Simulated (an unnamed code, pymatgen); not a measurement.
**An unknown phase: cell and symmetry from its lines**

The list is the powder pattern of one crystalline phase, taken with neutrons of λ = 2.0775 Å. It contains Ag, Ni and S.

Calculated pattern (pymatgen): kinematic powder neutron diffraction, constant wavelength, bound coherent scattering lengths of natural elements, Lorentz factor 1/(sin² θ cos θ), nuclear scattering alone, isotropic B of 0.34 Å² (Ag), 0.33 Å² (Ni) and 0.51 Å² (S). In this Laue class inequivalent planes fall at the same angle; a line is named by one strong member, which may differ between radiations. Listed are lines of intensity 1 or more between 10° and 120°.

```csv
2θ (°),d (Å),I
20.145,5.9392,10.4
37.076,3.2672,12.4
40.950,2.9696,4.1
42.553,2.8626,93.0
56.419,2.1975,82.6
63.295,1.9797,28.1
66.827,1.8863,90.4
70.590,1.7978,6.6
75.686,1.6931,10.9
78.969,1.6336,3.6
81.443,1.5922,8.3
82.521,1.5751,33.5
93.059,1.4313,42.9
99.039,1.3657,100.0
100.429,1.3518,24.1
111.055,1.2600,8.0
114.529,1.2349,5.6
118.446,1.2090,55.5
```

Q: What are the crystal system, the lattice parameters and the possible space groups?

The lines index on hexagonal axes, where 1/d² = 4(h² + hk + k²)/(3a²) + l²/c². Least squares over the listed lines gives 4/(3a²) = 0.093681 and 1/c² = 0.028350 Å⁻².

```
 2θ (°)  1/d² obs  hkl  1/d² calc
 20.145   0.02835  001    0.02835
 37.076   0.09368  100    0.09368
 40.950   0.11340  002    0.11340
 42.553   0.12203  011    0.12203
 56.419   0.20708  102    0.20708
 63.295   0.25514  003    0.25515
 66.827   0.28104  110    0.28104
 70.590   0.30939  111    0.30939
 75.686   0.34882  103    0.34883
 78.969   0.37473  200    0.37473
 81.443   0.39444  112    0.39444
 82.521   0.40308  201    0.40307
 93.059   0.48812  022    0.48812
 99.039   0.53619  113    0.53619
100.429   0.54727  014    0.54727
111.055   0.62987  023    0.62987
114.529   0.65577  210    0.65577
118.446   0.68412  121    0.68412
```

Cell: a = 3.7726 Å, c = 5.9392 Å; volume 73.2 Å³.

In the true structure no condition holds for general hkl: the lattice is primitive. The space group sets no further condition on zones or rows. Absences alone leave P3, P-3, P312, P321, P3m1, P31m, P-31m, P-3m1, P6, P-6, P6/m, P622, P6mm, P-6m2, P-62m and P6/mmm; intensities must choose among them.

The lines alone don't give the cell's content. In the model, 1 formula unit of Ni2AgS2 fills the cell, 14.6 Å³ a site, density 6.56 g/cm³.

Structure used (Ni₂AgS₂, P-3m1 (no. 164)):

| site | atom | x | y | z |
| --- | --- | --- | --- | --- |
| 1a | Ag | 0 | 0 | 0 |
| 2d | Ni | 2/3 | 1/3 | 0.6597 |
| 2d | S | 2/3 | 1/3 | 0.2850 |

A made-up structure: cell and coordinates come from a PBEsol relaxation of a made-up starting structure.

Wall times of the underlying runs (Ni2AgS2), all on 4 threads of Arm Neoverse V2, shared host:

| program | run | level | atoms | k-mesh | cutoff | wall time |
| --- | --- | --- | --- | --- | --- | --- |
| pymatgen | neutron powder pattern | – | – | – | – | 1.1 s |
| unnamed code | cell relaxation | PBEsol, spin-polarised | 5 | 8×8×5 | 420 eV | 40 s |

[Logs are printed without paths, hosts, clocks, repeated set-up lines and the standing remarks that a program may print on its own settings, such as how far it seeks lower states.]

[A formula made up here can match a known compound.]
